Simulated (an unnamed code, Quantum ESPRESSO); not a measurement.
# Ir chain with one Na atom in line: ballistic transmission, part 3 of 4

How well does the junction conduct in the ballistic limit? It is: Ir chain with one Na atom in line.

Quantum ESPRESSO 7.5; plane-wave DFT, LDA, GBRV ultrasoft pseudopotentials; cross-check by the unnamed code with PAW datasets.

So far. Step 3 (The open system): The run is unpolarised; a magnetic state was not tried, may lie lower and would change T. Step 3 (The open system): At no point does T exceed the number of channels.

### Step 4. The open system, with epsproj = 0.001

Level of this step: transmission by pwcond, lead and junction from one cell; plane-wave DFT, LDA, GBRV ultrasoft pseudopotentials (Quantum ESPRESSO).

A sensitivity test on the input.

The input, cond.w.in:

```
&inputcond
  outdir = './out'
  prefixt = 'scf'
  tran_file = 'cond.w.dat'
  bdl = 0.6133333333
  bds = 4.7028533333
  ikind = 1
  ewind = 4.0
  epsproj = 0.001
  nz1 = 7
  energy0 = 2.0
  denergy = -0.1
/
1
  0.00000000 0.00000000 1.00000000
41
```

On the command line:

```
OMP_NUM_THREADS=1 mpirun -n 4 pwcond.x -in cond.w.in > cond.w.out
```

Log:

```text
[banner, memory and clock lines left out]
Program PWCOND v.7.5 starts
[citation notice left out]

[...]
./out/scf.save/

[...]
negative rho (up, down):  4.430E+00 0.000E+00
     Reading collected, re-writing distributed wavefunctions

===== INPUT FILE containing all the regions =====

     GEOMETRY:

     lattice parameter (alat)  =      14.1729  a.u.
     the volume                =   13388.8053 (a.u.)^3
     the cross section         =     200.8724 (a.u.)^2
     l of the unit cell        =       4.7029 (alat)
     number of atoms/cell      =           15
     number of atomic types    =            2

     crystal axes: (cart. coord. in units of alat)
               a(1) = (  1.0000  0.0000  0.0000 )
               a(2) = (  0.0000  1.0000  0.0000 )
               a(3) = (  0.0000  0.0000  4.7029 )

   Cartesian axes

     site n.     atom                  positions (alat units)
          1        Ir     tau(  1)=(  0.5000  0.5000  4.7029  )
          2        Ir     tau(  2)=(  0.5000  0.5000  0.3067  )
          3        Ir     tau(  3)=(  0.5000  0.5000  0.6133  )
          4        Ir     tau(  4)=(  0.5000  0.5000  0.9200  )
          5        Ir     tau(  5)=(  0.5000  0.5000  1.2267  )
          6        Ir     tau(  6)=(  0.5000  0.5000  1.5333  )
          7        Ir     tau(  7)=(  0.5000  0.5000  1.8400  )
          8        Na     tau(  8)=(  0.5000  0.5000  2.1981  )
          9        Ir     tau(  9)=(  0.5000  0.5000  2.5562  )
         10        Ir     tau( 10)=(  0.5000  0.5000  2.8629  )
         11        Ir     tau( 11)=(  0.5000  0.5000  3.1695  )
         12        Ir     tau( 12)=(  0.5000  0.5000  3.4762  )
         13        Ir     tau( 13)=(  0.5000  0.5000  3.7829  )
         14        Ir     tau( 14)=(  0.5000  0.5000  4.0895  )
         15        Ir     tau( 15)=(  0.5000  0.5000  4.3962  )

     nr1s                      =           54
     nr2s                      =           54
     nr3s                      =          250
     nr1sx                     =           54
     nr2sx                     =           54
     nr3sx                     =          250
     nr1                       =           60
     nr2                       =           60
     nr3                       =          288
     nr1x                      =           60
     nr2x                      =           60
     nr3x                      =          288

 _______________________________
  Radii of nonlocal spheres:

     type       ibeta     ang. mom.          radius (alat units)
       Ir         1         0                    0.1805
       Ir         2         0                    0.1805
       Ir         3         1                    0.1805
       Ir         4         1                    0.1805
       Ir         5         1                    0.1805
       Ir         6         2                    0.1805
       Ir         7         2                    0.1805
       Na         1         0                    0.1424
       Na         2         0                    0.1424
       Na         3         1                    0.1424
       Na         4         1                    0.1424
       Na         5         2                    0.1424
----- General information -----

--- T calc. with identical leads (ikind=1) ---

     nrx                       =           54
     nry                       =           54
     nz1                       =            7

     energy0               =         2.0E+00
     denergy               =        -1.0E-01
     nenergy               =         41
     ecut2d                =         3.4E+01
     ewind                 =         4.0E+00
     epsproj               =         1.0E-03

     number of k_|| points=    1
                       cryst. coord.
        k(    1) = (   0.0000000   0.0000000), wk =   1.0000000
----- Information about left/right lead -----

     nocros                   =           21
     noins                    =           21
     norb                     =           63
     norbf                    =          286
     nrz                      =           33

      iorb      type   ibeta   ang. mom.   m       position (alat)
        1        1       1        0        1   taunew(   1)=(  0.5000  0.5000  0.0000)
        2        1       2        0        1   taunew(   2)=(  0.5000  0.5000  0.0000)
[...]
63        1       7        2        5   taunew(  63)=(  0.5000  0.5000  0.6133)
    k slab    z(k)  z(k+1)     crossing(iorb=1,norb)
    1   0.0000 0.0186 0.0186   111111111111111111111000000000000000000000000000000000000000000
    2   0.0186 0.0372 0.0186   111111111111111111111000000000000000000000000000000000000000000
[...]
33   0.5947 0.6133 0.0186   000000000000000000000000000000000000000000111111111111111111111
----- Information about scattering region -----

     noins                    =          244
     norb                     =          286
     norbf                    =          286
     nrz                      =          217

      iorb      type   ibeta   ang. mom.   m       position (alat)
        1        1       1        0        1   taunew(   1)=(  0.5000  0.5000  0.0000)
        2        1       2        0        1   taunew(   2)=(  0.5000  0.5000  0.0000)
[...]
286        1       7        2        5   taunew( 286)=(  0.5000  0.5000  4.0895)
 ngper, shell number =          545          70
 ngper, n2d =          545          93
---  E-Ef =    2.0000000  k =    0.0000000   0.0000000
---  ie =          1  ik =          1
 Nchannels of the left tip =            3
 Right moving states:
   k1(2pi/a)   k2(2pi/a)   E-Ef (eV)
  -0.0204661   0.0000054   2.0000000
  -0.0204661   0.0000054   2.0000000
  -0.2829564  -0.0000307   2.0000000
 Left moving states:
   k1(2pi/a)   k2(2pi/a)   E-Ef (eV)
   0.0204661   0.0000054   2.0000000
   0.0204661   0.0000054   2.0000000
   0.2829565  -0.0000307   2.0000000

 to transmit
 Band j to band i transmissions and reflections:
    j         i     |T_ij|^2    |R_ij|^2

    1 -->     1     0.00092     0.91846
    1 -->     2     0.00000     0.08062
    1 -->     3     0.00000     0.00000
   Total T_j, R_j =    0.00092  0.99908

    2 -->     1     0.00000     0.08062
    2 -->     2     0.00092     0.91846
    2 -->     3     0.00000     0.00000
   Total T_j, R_j =    0.00092  0.99908

    3 -->     1     0.00000     0.00000
    3 -->     2     0.00000     0.00000
    3 -->     3     0.67782     0.32218
   Total T_j, R_j =    0.67782  0.32218

E-Ef(ev), T(x2 spins) =    2.0000000   1.3593263
---  E-Ef =    1.9000000  k =    0.0000000   0.0000000
---  ie =          2  ik =          1
 Nchannels of the left tip =            3
 Right moving states:
   k1(2pi/a)   k2(2pi/a)   E-Ef (eV)
  -0.0473301   0.0000053   1.9000000
  -0.0473301   0.0000053   1.9000000
  -0.2885349  -0.0000314   1.9000000
 Left moving states:
   k1(2pi/a)   k2(2pi/a)   E-Ef (eV)
   0.0473301   0.0000054   1.9000000
   0.0473301   0.0000054   1.9000000
   0.2885350  -0.0000314   1.9000000

 to transmit
 Band j to band i transmissions and reflections:
    j         i     |T_ij|^2    |R_ij|^2

    1 -->     1     0.00296     0.99635
    1 -->     2     0.00000     0.00069
    1 -->     3     0.00000     0.00000
   Total T_j, R_j =    0.00296  0.99704

    2 -->     1     0.00000     0.00069
    2 -->     2     0.00296     0.99635
    2 -->     3     0.00000     0.00000
   Total T_j, R_j =    0.00296  0.99704

    3 -->     1     0.00000     0.00000
    3 -->     2     0.00000     0.00000
    3 -->     3     0.64901     0.35099
   Total T_j, R_j =    0.64901  0.35099

E-Ef(ev), T(x2 spins) =    1.9000000   1.3098424
---  E-Ef =    1.8000000  k =    0.0000000   0.0000000
---  ie =          3  ik =          1
 Nchannels of the left tip =            3
 Right moving states:
   k1(2pi/a)   k2(2pi/a)   E-Ef (eV)
  -0.0654686   0.0000053   1.8000000
  -0.0654686   0.0000053   1.8000000
  -0.2941197  -0.0000321   1.8000000
 Left moving states:
   k1(2pi/a)   k2(2pi/a)   E-Ef (eV)
   0.0654686   0.0000053   1.8000000
   0.0654686   0.0000053   1.8000000
   0.2941198  -0.0000321   1.8000000

 to transmit
 Band j to band i transmissions and reflections:
    j         i     |T_ij|^2    |R_ij|^2

    1 -->     1     0.00372     0.99611
    1 -->     2     0.00000     0.00017
    1 -->     3     0.00000     0.00000
   Total T_j, R_j =    0.00372  0.99628

    2 -->     1     0.00000     0.00017
    2 -->     2     0.00372     0.99611
    2 -->     3     0.00000     0.00000
   Total T_j, R_j =    0.00372  0.99628

    3 -->     1     0.00000     0.00000
    3 -->     2     0.00000     0.00000
    3 -->     3     0.62050     0.37950
   Total T_j, R_j =    0.62050  0.37950

E-Ef(ev), T(x2 spins) =    1.8000000   1.2559038
[... further energies and points left out ...]
---  E-Ef =   -1.8000000  k =    0.0000000   0.0000000
---  ie =         39  ik =          1
 Nchannels of the left tip =            4
 Right moving states:
   k1(2pi/a)   k2(2pi/a)   E-Ef (eV)
   0.1897819  -0.0000487  -1.8000000
  -0.4691166  -0.0000134  -1.8000000
  -0.4723943   0.0000049  -1.8000000
  -0.4723943   0.0000049  -1.8000000
 Left moving states:
   k1(2pi/a)   k2(2pi/a)   E-Ef (eV)
  -0.1897821  -0.0000493  -1.8000000
   0.4691168  -0.0000133  -1.8000000
   0.4723938   0.0000049  -1.8000000
   0.4723938   0.0000049  -1.8000000

 to transmit
 Band j to band i transmissions and reflections:
    j         i     |T_ij|^2    |R_ij|^2

    1 -->     1     0.01052     0.77176
    1 -->     2     0.01625     0.20148
    1 -->     3     0.00000     0.00000
    1 -->     4     0.00000     0.00000
   Total T_j, R_j =    0.02677  0.97323

    2 -->     1     0.01529     0.20147
    2 -->     2     0.02730     0.75594
    2 -->     3     0.00000     0.00000
    2 -->     4     0.00000     0.00000
   Total T_j, R_j =    0.04259  0.95741

    3 -->     1     0.00000     0.00000
    3 -->     2     0.00000     0.00000
    3 -->     3     0.00006     0.99745
    3 -->     4     0.00000     0.00249
   Total T_j, R_j =    0.00006  0.99994

    4 -->     1     0.00000     0.00000
    4 -->     2     0.00000     0.00000
    4 -->     3     0.00000     0.00249
    4 -->     4     0.00006     0.99745
   Total T_j, R_j =    0.00006  0.99994

E-Ef(ev), T(x2 spins) =   -1.8000000   0.1389398
---  E-Ef =   -1.9000000  k =    0.0000000   0.0000000
---  ie =         40  ik =          1
 Nchannels of the left tip =            4
 Right moving states:
   k1(2pi/a)   k2(2pi/a)   E-Ef (eV)
   0.1324461  -0.0000479  -1.9000000
  -0.4753080  -0.0000143  -1.9000000
  -0.4845398   0.0000049  -1.9000000
  -0.4845398   0.0000049  -1.9000000
 Left moving states:
   k1(2pi/a)   k2(2pi/a)   E-Ef (eV)
  -0.1324462  -0.0000487  -1.9000000
   0.4753081  -0.0000142  -1.9000000
   0.4845394   0.0000049  -1.9000000
   0.4845394   0.0000049  -1.9000000

 to transmit
 Band j to band i transmissions and reflections:
    j         i     |T_ij|^2    |R_ij|^2

    1 -->     1     0.01123     0.79831
    1 -->     2     0.01695     0.17352
    1 -->     3     0.00000     0.00000
    1 -->     4     0.00000     0.00000
   Total T_j, R_j =    0.02818  0.97182

    2 -->     1     0.01861     0.17352
    2 -->     2     0.03182     0.77605
    2 -->     3     0.00000     0.00000
    2 -->     4     0.00000     0.00000
   Total T_j, R_j =    0.05043  0.94957

    3 -->     1     0.00000     0.00000
    3 -->     2     0.00000     0.00000
    3 -->     3     0.00005     0.91995
    3 -->     4     0.00000     0.08001
   Total T_j, R_j =    0.00005  0.99995

    4 -->     1     0.00000     0.00000
    4 -->     2     0.00000     0.00000
    4 -->     3     0.00000     0.08001
    4 -->     4     0.00005     0.91995
   Total T_j, R_j =    0.00005  0.99995

E-Ef(ev), T(x2 spins) =   -1.9000000   0.1574001
---  E-Ef =   -2.0000000  k =    0.0000000   0.0000000
---  ie =         41  ik =          1
 Nchannels of the left tip =            1
 Right moving states:
   k1(2pi/a)   k2(2pi/a)   E-Ef (eV)
  -0.4814804  -0.0000151  -2.0000000
 Left moving states:
   k1(2pi/a)   k2(2pi/a)   E-Ef (eV)
   0.4814806  -0.0000151  -2.0000000

 to transmit
 Band j to band i transmissions and reflections:
    j         i     |T_ij|^2    |R_ij|^2

    1 -->     1     0.04186     0.95813
   Total T_j, R_j =    0.04186  0.95813

E-Ef(ev), T(x2 spins) =   -2.0000000   0.0837208
   T_tot     2.00000      0.13593E+01
   T_tot     1.90000      0.13098E+01
   T_tot     1.80000      0.12559E+01
   T_tot     1.70000      0.12009E+01
   T_tot     1.60000      0.11460E+01
   T_tot     1.50000      0.10915E+01
   T_tot     1.40000      0.10376E+01
   T_tot     1.30000      0.98384E+00
   T_tot     1.20000      0.92979E+00
   T_tot     1.10000      0.87420E+00
   T_tot     1.00000      0.81244E+00
   T_tot     0.90000      0.75446E+00
   T_tot     0.80000      0.74158E+00
   T_tot     0.70000      0.72203E+00
   T_tot     0.60000      0.70381E+00
   T_tot     0.50000      0.68415E+00
   T_tot     0.40000      0.66835E+00
   T_tot     0.30000      0.66070E+00
   T_tot     0.20000      0.65918E+00
   T_tot     0.10000      0.65151E+00
   T_tot    -0.00000      0.63372E+00
   T_tot    -0.10000      0.60038E+00
   T_tot    -0.20000      0.56327E+00
   T_tot    -0.30000      0.53599E+00
   T_tot    -0.40000      0.50971E+00
   T_tot    -0.50000      0.46731E+00
   T_tot    -0.60000      0.38678E+00
   T_tot    -0.70000      0.40556E+00
   T_tot    -0.80000      0.32459E+00
   T_tot    -0.90000      0.29016E+00
   T_tot    -1.00000      0.26516E+00
   T_tot    -1.10000      0.28304E+00
   T_tot    -1.20000      0.27661E+00
   T_tot    -1.30000      0.25349E+00
   T_tot    -1.40000      0.21017E+00
   T_tot    -1.50000      0.16838E+00
   T_tot    -1.60000      0.14271E+00
   T_tot    -1.70000      0.13535E+00
   T_tot    -1.80000      0.13894E+00
   T_tot    -1.90000      0.15740E+00
   T_tot    -2.00000      0.83721E-01

[...]
```

The changed values were drawn from a wide range, not chosen for quality; the comparison shows what they did here together.

Beside the run it was changed from:

| quantity | this run | unchanged run | difference |
| --- | --- | --- | --- |
| transmission at the Fermi level, one spin | 0.3169 | 0.3179 | -0.0011 |
| lead channels at the Fermi level, one spin | 6 | 6 | 0 |

Over all energies T moves by up to 0.014, at -2 eV, where the two runs count unlike lead channels.

The physical values in this table move by up to 0.34 %.

(Continued in part 4 of 4.)

[Logs are printed without paths, hosts, clocks, repeated set-up lines and the standing remarks that a program may print on its own settings, such as how far it seeks lower states.]

[Hosts, paths, dates, database ids (printed as entryN), source tags and the programs' standing remarks are cut or masked in the printed files.]

[Maps of the electrostatic potential energy from the unnamed code leave out the sawtooth potential of an applied field or a dipole correction, so their vacuum need not be flat; planar profiles and work functions include it.]
